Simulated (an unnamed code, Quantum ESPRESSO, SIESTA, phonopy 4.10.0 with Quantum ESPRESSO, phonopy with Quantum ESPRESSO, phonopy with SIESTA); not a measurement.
**Li3TeCl (Pm-3m): converging finite-displacement phonons**

Wanted: convergence of finite-displacement phonons of Li3TeCl (Pm-3m).

Calculated with Quantum ESPRESSO 7.5; DFT PBEsol, plane waves, GBRV ultrasoft pseudopotentials (first level).

The structure was built from a prototype and need not be the compound's stable phase.

## (1) The structure

The structure is cubic, space group Pm-3m (No. 221). The conventional cell has a = 5.643 Å, b = 5.643 Å, c = 5.643 Å, α = 90.00°, β = 90.00°, γ = 90.00°. Nearest to Cl lie 12 Li at 3.99 Å. Te has 6 Li at 2.82 Å nearest. Nearest to Li lie 2 Te at 2.82 Å. Farther neighbours and most contacts between anions are not listed.

## (2) A probe with smearing

A cheap run with smearing and empty bands tells whether the crystal has a gap, which sets the smearing width and the k meshes later on.

This step: DFT PBEsol, scalar-relativistic, plane waves, PAW; PAW set soft_1 (unnamed code).

Contents of input.yaml:

```yaml
crystal:
  lattice:
    - [5.643, 0.0, 0.0]
    - [0.0, 5.643, 0.0]
    - [0.0, 0.0, 5.643]
  atoms:
    - { symbol: Cl, position: [0.0, 0.0, 0.0] }
    - { symbol: Te, position: [0.5, 0.5, 0.5] }
    - { symbol: Li, position: [0.5, 0.5, 0.0] }
    - { symbol: Li, position: [0.5, 0.0, 0.5] }
    - { symbol: Li, position: [0.0, 0.5, 0.5] }
kpoints:
  mp_grid: { grid: [4, 4, 4] }
hamiltonian:
  xc: pbesol
  pseudopotentials: { kind: paw, paw: { folder: soft_1 }, xc_functional: pbe }
scf:
  occupations: { method: gaussian, width: 0.1 }
output:
  forces: true
  stress: true
  eigenvalues: true
```

Started as:

```sh
$ dft run input.yaml --threads 4 --pin off --max-ram 9216MiB --backend cpu --events-out ev --progress --plain --runs-dir out
```

Numbers of over 12 decimals in the logs are rounded to 6 here.

Log:

```text
Engine: dft, aarch64-unknown-linux-gnu
Pseudopotentials: kind: paw
Pseudopotential: Cl, paw, valence charge 7, recommended cutoff 420 eV (normal), soft_1/Cl.paw
Pseudopotential: Te, paw, valence charge 16, recommended cutoff 420 eV (normal), soft_1/Te.paw
Pseudopotential: Li, paw, valence charge 3, recommended cutoff 420 eV (normal), soft_1/Li.paw
Functional definition: PBEsol
  exchange = pbesol_x
  correlation = pbesol_c
Crystal: 5 atoms, lattice volume = 179.693 Å³
Basis set: ecut = 420 eV, 3431 PW (Γ), exchange–correlation on 80×80×80 points (8 copies of the dense FFT grid, shifted against one another)
Bands: 21, of which v1, the nominal top of the filled ones, is band 16 counted from 1 (15 counted from 0)
Symmetry: 48 space group operations
Space group: Pm-3m (ITA 221), of the structure as read, at distance tolerance 5.6e-5 Å
k-points: 10 of 64
[...]
Σ components = -8575.771290   (vs F -8575.771290, Δ=0.00e0)
--- Forces (eV/Å), atoms counted from 1 ---
  atom   1  Cl     0.00000000     0.00000000     0.00000000
  atom   2  Te     0.00000000     0.00000000     0.00000000
  atom   3  Li     0.00000000     0.00000000    -0.00000000
  atom   4  Li    -0.00000000    -0.00000000    -0.00000000
  atom   5  Li     0.00000000     0.00000000    -0.00000000
  max |Σ_I F_I| component: 6.40e-29 eV/Å
--- Stress (GPa, compression-positive) ---
       -2.990776       0.000000       0.000000
        0.000000      -2.990776       0.000000
        0.000000      -0.000000      -2.990776
  P = ⅓ Tr σ = -2.9908 GPa (-29.908 kbar)
--- Band table (eV; the first three rows and the last of 10) ---
  k-point 0: bands = [... 12 lower, -1.5238, -0.7394, -0.7394, -0.7394, 2.1443, 4.1710, 4.1710, 6.6826]
  k-point 1: bands = [... 12 lower, -1.4254, -0.9567, -0.8174, -0.8174, 2.7714, 4.3845, 4.4230, 5.6320]
  k-point 2: bands = [... 12 lower, -1.2803, -1.1467, -0.9428, -0.9428, 3.6628, 4.4122, 4.9002, 5.1622]
  k-point 9: bands = [... 12 lower, -1.3349, -1.1350, -1.1350, -1.1350, 3.7594, 3.7594, 3.7594, 6.3804]
[key lines of the parts left out:]
SCF converged after 8 iterations
Free energy (F): -8575.771290 eV
Fermi energy:    0.750154 eV
```

Wall time 7.3 s (4 threads of Arm Neoverse V1, shared host); peak memory 0.36 GiB.

Worked out from the results:

```
pressure          : -2.991 GPa
gap on the k-mesh : 2.795 eV
volume per atom   : 35.94 Å³
```

A gap of 2.8 eV opens on this mesh, so the crystal is taken as an insulator; the start stands at -3.0 GPa.

## (3) Relaxing the cell, Quantum ESPRESSO PBEsol

A level has its own equilibrium cell, which is sought here; levels that aren't relaxed below take the first one's cell. Plane waves with GBRV ultrasoft potentials: the basis doesn't move with the atoms and converges with the cutoff.

This step: DFT PBEsol, plane waves, GBRV ultrasoft pseudopotentials (Quantum ESPRESSO 7.5).

Contents of relax.py:

```python
import os
import numpy as np
from ase.io import read, write
from ase.calculators.espresso import Espresso, EspressoProfile
from ase.constraints import FixSymmetry
from ase.optimize import BFGS
from ase.filters import FrechetCellFilter

def calculator(label):
    return Espresso(profile=EspressoProfile(command='mpirun -n 4 pw.x -nk 4', pseudo_dir=os.path.abspath('pseudo')), directory=label,
                    pseudopotentials={'Cl': 'Cl.upf', 'Te': 'Te.upf', 'Li': 'Li.upf'}, kpts=(4, 4, 4),
                    input_data=dict(ecutwfc=61.0, ecutrho=366.0, occupations='smearing', smearing='gaussian', degauss=0.002, conv_thr=1e-10,
                                    mixing_beta=0.7, electron_maxstep=200, tprnfor=True, tstress=True, disk_io='none'))

atoms = read('POSCAR')
atoms.set_constraint(FixSymmetry(atoms, symprec=1e-3))
atoms.calc = calculator('relax')
opt = BFGS(FrechetCellFilter(atoms), trajectory='relax.traj')
if not opt.run(fmax=0.002, steps=80):
    raise RuntimeError('relaxation not converged')
print('cell', atoms.cell.cellpar().round(4), 'volume per atom', round(atoms.get_volume() / len(atoms), 4))
```

Contents of POSCAR:

```
Cl Te Li
 1.0000000000000000
     5.6429999999999998    0.0000000000000000    0.0000000000000000
     0.0000000000000000    5.6429999999999998    0.0000000000000000
     0.0000000000000000    0.0000000000000000    5.6429999999999998
 Cl  Te  Li 
   1   1   3
Direct
  0.0000000000000000  0.0000000000000000  0.0000000000000000
  0.5000000000000000  0.5000000000000000  0.5000000000000000
  0.5000000000000000  0.5000000000000000  0.0000000000000000
  0.5000000000000000  0.0000000000000000  0.5000000000000000
  0.0000000000000000  0.5000000000000000  0.5000000000000000
```

Started as:

```sh
$ python relax.py
```

Log:

```text
[clock times left out]
Step          Energy          fmax
BFGS:    0    -1402.322321        0.668854
BFGS:    1    -1402.341344        0.658993
BFGS:    2    -1402.667950        0.419689
BFGS:    3    -1402.830496        0.109839
BFGS:    4    -1402.840225        0.019663
BFGS:    5    -1402.840538        0.000722
cell [ 5.137  5.137  5.137 90.    90.    90.   ] volume per atom 27.1125
```

The steps of the relaxation:

```tsv
step	energy less that of the first step (eV)	volume (Å³)
1	0.0000	179.69
2	-0.0190	178.67
3	-0.3456	158.46
4	-0.5082	140.54
5	-0.5179	134.69
6	-0.5182	135.56
```

```tsv
conventional cell, symmetrised	before	after	change
a (Å)	5.643	5.137	-9.0 %
b (Å)	5.643	5.137	-9.0 %
c (Å)	5.643	5.137	-9.0 %
volume (Å³/atom)	35.94	27.11	-24.6 %
```

Final coordinates:

```
CELL_PARAMETERS angstrom
5.13705 0.00000 0.00000
0.00000 5.13705 0.00000
0.00000 0.00000 5.13705
ATOMIC_POSITIONS crystal
Cl 0.00000 0.00000 0.00000
Te 0.50000 0.50000 0.50000
Li 0.50000 0.50000 0.00000
Li 0.50000 0.00000 0.50000
Li 0.00000 0.50000 0.50000
```

Numbers from this step:

```yaml
volume_per_atom: 27.11 Å³
```

The cutoff is raised for this step, since the stress converges more slowly than the forces and a low one would shrink the cell.

## (4) Forces on displaced atoms, Quantum ESPRESSO PBEsol (own cell)

At the zone centre all cells move alike, so single atoms of the unit cell are moved, by 0.02 Å along the few directions that symmetry leaves unlike. A plane-wave run of another program serves as the yardstick of the series.

Contents of forces.py:

```python
import os
import numpy as np
from ase.io import read, write
from ase.calculators.espresso import Espresso, EspressoProfile
from glob import glob

def calculator(label):
    return Espresso(profile=EspressoProfile(command='mpirun -n 4 pw.x -nk 4', pseudo_dir=os.path.abspath('pseudo')), directory=label,
                    pseudopotentials={'Cl': 'Cl.upf', 'Te': 'Te.upf', 'Li': 'Li.upf'}, kpts=(4, 4, 4),
                    input_data=dict(ecutwfc=45.0, ecutrho=270.0, occupations='smearing', smearing='gaussian', degauss=0.002, conv_thr=1e-10,
                                    mixing_beta=0.7, electron_maxstep=200, tprnfor=True, tstress=False, disk_io='none'))

forces = []
for name in sorted(glob('POSCAR-*')):
    atoms = read(name, format='vasp')
    atoms.calc = calculator(name.replace('POSCAR', 'disp'))
    forces.append(atoms.get_forces())
    print(name, 'energy', round(atoms.get_potential_energy(), 6), 'eV  largest force', round(float(abs(forces[-1]).max()), 5), 'eV/A', flush=True)
np.save('forces.npy', np.array(forces))
```

Contents of POSCAR:

```
Cl Te Li
 1.0000000000000000
     5.1370454000000025    0.0000000000000000    0.0000000000000000
     0.0000000000000000    5.1370454000000025    0.0000000000000000
     0.0000000000000000    0.0000000000000000    5.1370454000000025
 Cl  Te  Li 
   1   1   3
Direct
  0.0000000000000000  0.0000000000000000  0.0000000000000000
  0.5000000000000000  0.5000000000000000  0.5000000000000000
  0.5000000000000000  0.5000000000000000  0.0000000000000000
  0.5000000000000000  0.0000000000000000  0.5000000000000000
  0.0000000000000000  0.5000000000000000  0.5000000000000000
```

Contents of displace.py:

```python
import phonopy
from phonopy.interface.calculator import read_crystal_structure, write_supercells_with_displacements

cell, info = read_crystal_structure('POSCAR', interface_mode='vasp')
ph = phonopy.Phonopy(cell, supercell_matrix=[1, 1, 1], primitive_matrix='P')
ph.generate_displacements(distance=0.02)
write_supercells_with_displacements('vasp', ph.supercell, ph.supercells_with_displacements)
ph.save('phonopy_disp.yaml')
print(len(ph.supercells_with_displacements), 'displaced supercells of', len(ph.supercell), 'atoms')
```

Started as:

```sh
$ python displace.py
$ python forces.py
```

Log:

```text
POSCAR-001 energy -1402.838772 eV  largest force 0.01196 eV/A
POSCAR-002 energy -1402.837464 eV  largest force 0.12275 eV/A
POSCAR-003 energy -1402.838117 eV  largest force 0.09007 eV/A
```

The largest force components lie between 0.012 and 0.12 eV/Å. The forces are taken at 45 Ry, well under the cutoff of the relaxation, so they carry a larger basis error.

## (5) Force constants by phonopy, Quantum ESPRESSO PBEsol (own cell)

Forces over shifts give the constants, symmetry fills in the rest, and the drift of the forces is removed so that the acoustic modes vanish at Γ.

Contents of phonons.py:

```python
import numpy as np
import phonopy

ph = phonopy.load('phonopy_disp.yaml', produce_fc=False, is_nac=False)
f = np.load('forces.npy')
ph.forces = f - f.mean(axis=1, keepdims=True)
ph.produce_force_constants()
ph.symmetrize_force_constants()
ph.run_qpoints([[0, 0, 0]])
print('THz', np.round(ph.qpoints.frequencies[0], 3))
ph.set_irreps([0, 0, 0], degeneracy_tolerance=0.05)
ph.show_irreps()
```

Started as:

```sh
$ python phonons.py
```

Log:

```text
THz [-5.265 -5.265 -5.265 -4.868 -4.868 -4.868 -0.    -0.    -0.     2.193
  2.193  2.193 15.334 15.334 15.334]

-------------------------------
  Irreducible representations
-------------------------------
q-point: [0. 0. 0.]
Point group: m-3m
Point group at q-point: m-3m

Original rotation matrices:

     1         2         3         4         5         6
 --------  --------  --------  --------  --------  --------
  1  0  0  -1  0  0   0 -1  0   0  1  0  -1  0  0   1  0  0
  0  1  0   0 -1  0   1  0  0  -1  0  0   0 -1  0   0  1  0
  0  0  1   0  0 -1   0  0  1   0  0 -1   0  0  1   0  0 -1

     7         8         9        10        11        12
 --------  --------  --------  --------  --------  --------
  0  1  0   0 -1  0   1  0  0  -1  0  0   0 -1  0   0  1  0
 -1  0  0   1  0  0   0 -1  0   0  1  0  -1  0  0   1  0  0
  0  0  1   0  0 -1   0  0 -1   0  0  1   0  0 -1   0  0  1

    13        14        15        16        17        18
 --------  --------  --------  --------  --------  --------
 -1  0  0   1  0  0   0  1  0   0 -1  0   0  0  1   0  0 -1
  0  1  0   0 -1  0   1  0  0  -1  0  0   1  0  0  -1  0  0
  0  0 -1   0  0  1   0  0 -1   0  0  1   0  1  0   0 -1  0

    19        20        21        22        23        24
 --------  --------  --------  --------  --------  --------
  0  0  1   0  0 -1   0  0  1   0  0 -1   0  0  1   0  0 -1
  0 -1  0   0  1  0  -1  0  0   1  0  0   0  1  0   0 -1  0
  1  0  0  -1  0  0   0 -1  0   0  1  0  -1  0  0   1  0  0

    25        26        27        28        29        30
 --------  --------  --------  --------  --------  --------
  0  0 -1   0  0  1   0  0 -1   0  0  1   0  0 -1   0  0  1
  1  0  0  -1  0  0   0 -1  0   0  1  0  -1  0  0   1  0  0
  0 -1  0   0  1  0  -1  0  0   1  0  0   0  1  0   0 -1  0

    31        32        33        34        35        36
 --------  --------  --------  --------  --------  --------
  0  0 -1   0  0  1   0  1  0   0 -1  0   1  0  0  -1  0  0
[...]
37        38        39        40        41        42
 --------  --------  --------  --------  --------  --------
[...]
43        44        45        46        47        48
 --------  --------  --------  --------  --------  --------
[...]
Transformation matrix:

 1.000  0.000  0.000
 0.000  1.000  0.000
 0.000  0.000  1.000

Rotation matrices after transformation matrix:

     E         i        C4        S4       C4^2       sgh
 --------  --------  --------  --------  --------  --------
[...]
C4        S4       C4^2       sgh       C2        sgd
 --------  --------  --------  --------  --------  --------
[...]
C4^2       sgh       C2        sgd       C3        S6
 --------  --------  --------  --------  --------  --------
[...]
C2        sgd       C3        S6        C4        S4
 --------  --------  --------  --------  --------  --------
[...]
C3        S6        C2        sgd       C3        S6
 --------  --------  --------  --------  --------  --------
[...]
C4        S4        C3        S6        C4        S4
 --------  --------  --------  --------  --------  --------
[...]
0  1  0   0 -1  0   0  0  1   0  0 -1   0  0  1   0  0 -1
  1  0  0  -1  0  0   1  0  0  -1  0  0   0 -1  0   0  1  0

    C3        S6        C2        sgd       C3        S6
 --------  --------  --------  --------  --------  --------
  0 -1  0   0  1  0  -1  0  0   1  0  0   0 -1  0   0  1  0
  0  0  1   0  0 -1   0  0  1   0  0 -1   0  0 -1   0  0  1
 -1  0  0   1  0  0   0  1  0   0 -1  0   1  0  0  -1  0  0

    C2        sgd       C3        S6        C4        S4
 --------  --------  --------  --------  --------  --------
 -1  0  0   1  0  0   0  1  0   0 -1  0   1  0  0  -1  0  0
  0  0 -1   0  0  1   0  0 -1   0  0  1   0  0 -1   0  0  1
  0 -1  0   0  1  0  -1  0  0   1  0  0   0  1  0   0 -1  0

Character table:

  1 (  -5.265): T1u
    ( 3,   0.0) ( 3, 180.0) ( 1,   0.0) ( 1, 180.0) ( 1, 180.0) ( 1,   0.0)
    ( 1,   0.0) ( 1, 180.0) ( 1, 180.0) ( 1,   0.0) ( 1, 180.0) ( 1,   0.0)
    ( 1, 180.0) ( 1,   0.0) ( 1, 180.0) ( 1,   0.0) ( 0,   0.0) ( 0,   0.0)
    ( 1, 180.0) ( 1,   0.0) ( 0,   0.0) ( 0,   0.0) ( 1,   0.0) ( 1, 180.0)
    ( 0,   0.0) ( 0,   0.0) ( 1, 180.0) ( 1,   0.0) ( 0,   0.0) ( 0,   0.0)
    ( 1,   0.0) ( 1, 180.0) ( 0,   0.0) ( 0,   0.0) ( 1,   0.0) ( 1, 180.0)
    ( 0,   0.0) ( 0,   0.0) ( 1, 180.0) ( 1,   0.0) ( 0,   0.0) ( 0,   0.0)
    ( 1, 180.0) ( 1,   0.0) ( 0,   0.0) ( 0,   0.0) ( 1,   0.0) ( 1, 180.0)

  4 (  -4.868): T2u
    ( 3,   0.0) ( 3, 180.0) ( 1, 180.0) ( 1,   0.0) ( 1, 180.0) ( 1,   0.0)
    ( 1, 180.0) ( 1,   0.0) ( 1, 180.0) ( 1,   0.0) ( 1,   0.0) ( 1, 180.0)
    ( 1, 180.0) ( 1,   0.0) ( 1,   0.0) ( 1, 180.0) ( 0,   0.0) ( 0,   0.0)
    ( 1,   0.0) ( 1, 180.0) ( 0,   0.0) ( 0,   0.0) ( 1, 180.0) ( 1,   0.0)
    ( 0,   0.0) ( 0,   0.0) ( 1,   0.0) ( 1, 180.0) ( 0,   0.0) ( 0,   0.0)
    ( 1, 180.0) ( 1,   0.0) ( 0,   0.0) ( 0,   0.0) ( 1, 180.0) ( 1,   0.0)
    ( 0,   0.0) ( 0,   0.0) ( 1,   0.0) ( 1, 180.0) ( 0,   0.0) ( 0,   0.0)
    ( 1,   0.0) ( 1, 180.0) ( 0,   0.0) ( 0,   0.0) ( 1, 180.0) ( 1,   0.0)

  7 (   0.000): T1u
[...]
10 (   2.193): T1u
[...]
13 (  15.334): T1u
    ( 3,   0.0) ( 3, 180.0) ( 1,   0.0) ( 1, 180.0) ( 1, 180.0) ( 1,   0.0)
    ( 1,   0.0) ( 1, 180.0) ( 1, 180.0) ( 1,   0.0) ( 1, 180.0) ( 1,   0.0)
    ( 1, 180.0) ( 1,   0.0) ( 1, 180.0) ( 1,   0.0) ( 0,   0.0) ( 0,   0.0)
    ( 1, 180.0) ( 1,   0.0) ( 0,   0.0) ( 0,   0.0) ( 1,   0.0) ( 1, 180.0)
    ( 0,   0.0) ( 0,   0.0) ( 1, 180.0) ( 1,   0.0) ( 0,   0.0) ( 0,   0.0)
    ( 1,   0.0) ( 1, 180.0) ( 0,   0.0) ( 0,   0.0) ( 1,   0.0) ( 1, 180.0)
    ( 0,   0.0) ( 0,   0.0) ( 1, 180.0) ( 1,   0.0) ( 0,   0.0) ( 0,   0.0)
    ( 1, 180.0) ( 1,   0.0) ( 0,   0.0) ( 0,   0.0) ( 1,   0.0) ( 1, 180.0)
```

Numbers from this step:

```
highest optical zone-centre mode (no LO-TO term) : 511.5 cm⁻¹
lowest optical zone-centre mode                  : -175.6 cm⁻¹
```

No LO-TO term; unit eigenvectors of the mass-weighted matrix. The modes at Γ (shares of kinetic energy by element, %) (negative means imaginary):

```tsv
mode	frequency (cm⁻¹)	symmetry	Cl %	Te %	Li %
1	-175.6	T1u	21	0	79
2	-175.6	T1u	21	0	79
3	-175.6	T1u	21	0	79
4	-162.4	T2u	0	0	100
5	-162.4	T2u	0	0	100
6	-162.4	T2u	0	0	100
7	0.0	T1u	19	69	11
8	0.0	T1u	19	69	11
9	0.0	T1u	19	69	11
10	73.1	T1u	60	26	14
11	73.1	T1u	60	26	14
12	73.1	T1u	60	26	14
13	511.5	T1u	0	5	95
14	511.5	T1u	0	5	95
15	511.5	T1u	0	5	95
```

Displacements in mode 2 (-175.6 cm⁻¹), the largest set to 1:
```
Cl1 -0.32  0.00  0.00
Te2 -0.02  0.00  0.00
Li3  1.00  0.00  0.00
Li4  1.00  0.00  0.00
Li5  0.02  0.00  0.00
```

Displacements in mode 4 (-162.4 cm⁻¹), the largest set to 1:
```
Cl1  0.00  0.00  0.00
Te2  0.00  0.00  0.00
Li3  0.31 -0.14  0.00
Li4 -0.31  0.00 -1.00
Li5  0.00  0.14  1.00
```

The lowest optical mode at Γ is imaginary, 176i cm⁻¹.

## (6) Forces on displaced atoms, energy shift 0.001 Ry

The energy shift sets how far the orbitals reach: a small one means longer, softer and dearer orbitals. Strictly confined atomic orbitals (TZP) keep the basis small; forces then carry an error of the basis and a ripple from the real-space grid.

This step: DFT PBEsol, numerical atomic orbitals (TZP), PseudoDojo norm-conserving pseudopotentials converted to PSML (SIESTA 5.4.2).

Contents of forces.py:

```python
import os
import numpy as np
from ase.io import read, write
from ase.units import Rydberg
from ase.calculators.siesta import Siesta
from ase.calculators.siesta.parameters import Species
from glob import glob

def calculator(label):
    return Siesta(label='siesta', directory=label, command='mpirun -n 4 siesta < PREFIX.fdf > PREFIX.out', xc='PBEsol', basis_set='TZP',
                  energy_shift=0.001 * Rydberg, mesh_cutoff=800 * Rydberg, spin='non-polarized', pseudo_path=os.path.abspath('pseudo'), symlink_pseudos=True,
                  species=[Species(symbol=e, basis_set='TZP', pseudopotential=e + '.psml') for e in ['Cl', 'Te', 'Li']],
                  fdf_arguments={'kgrid.MonkhorstPack': ['4 0 0 0.0', '0 4 0 0.0', '0 0 4 0.0'], 'SCF.DM.Tolerance': 1e-6, 'MaxSCFIterations': 200, 'SCF.MustConverge': True,
                                 'ElectronicTemperature': '0.01 eV', 'SCF.Mixer.Weight': 0.2, 'SCF.Mixer.History': 8, 'Diag.ParallelOverK': True, 'PAO.Polarization.NonPerturbative': True,
                                 'Grid.CellSampling': ['0.5 0.5 0.0', '0.5 0.0 0.5', '0.0 0.5 0.5']})

forces = []
for name in sorted(glob('POSCAR-*')):
    atoms = read(name, format='vasp')
    atoms.calc = calculator(name.replace('POSCAR', 'disp'))
    forces.append(atoms.get_forces())
    print(name, 'energy', round(atoms.get_potential_energy(), 6), 'eV  largest force', round(float(abs(forces[-1]).max()), 5), 'eV/A', flush=True)
np.save('forces.npy', np.array(forces))
```

POSCAR is that of step 4.

displace.py is that of step 4.

Started as:

```sh
$ python displace.py
$ python forces.py
```

Log:

```text
POSCAR-001 energy -3882.105208 eV  largest force 0.01185 eV/A
POSCAR-002 energy -3882.103799 eV  largest force 0.1323 eV/A
POSCAR-003 energy -3882.10449 eV  largest force 0.09839 eV/A
```

The largest force components lie between 0.012 and 0.13 eV/Å.

[end of part 1 of 3]

[Host names and launcher messages were left out of these logs when they were recorded.]

[Logs are printed without paths, hosts, clocks, repeated set-up lines and the standing remarks that a program may print on its own settings, such as how far it seeks lower states.]

[Hosts, paths, dates, database ids (printed as entryN), source tags and the programs' standing remarks are cut or masked in the printed files.]
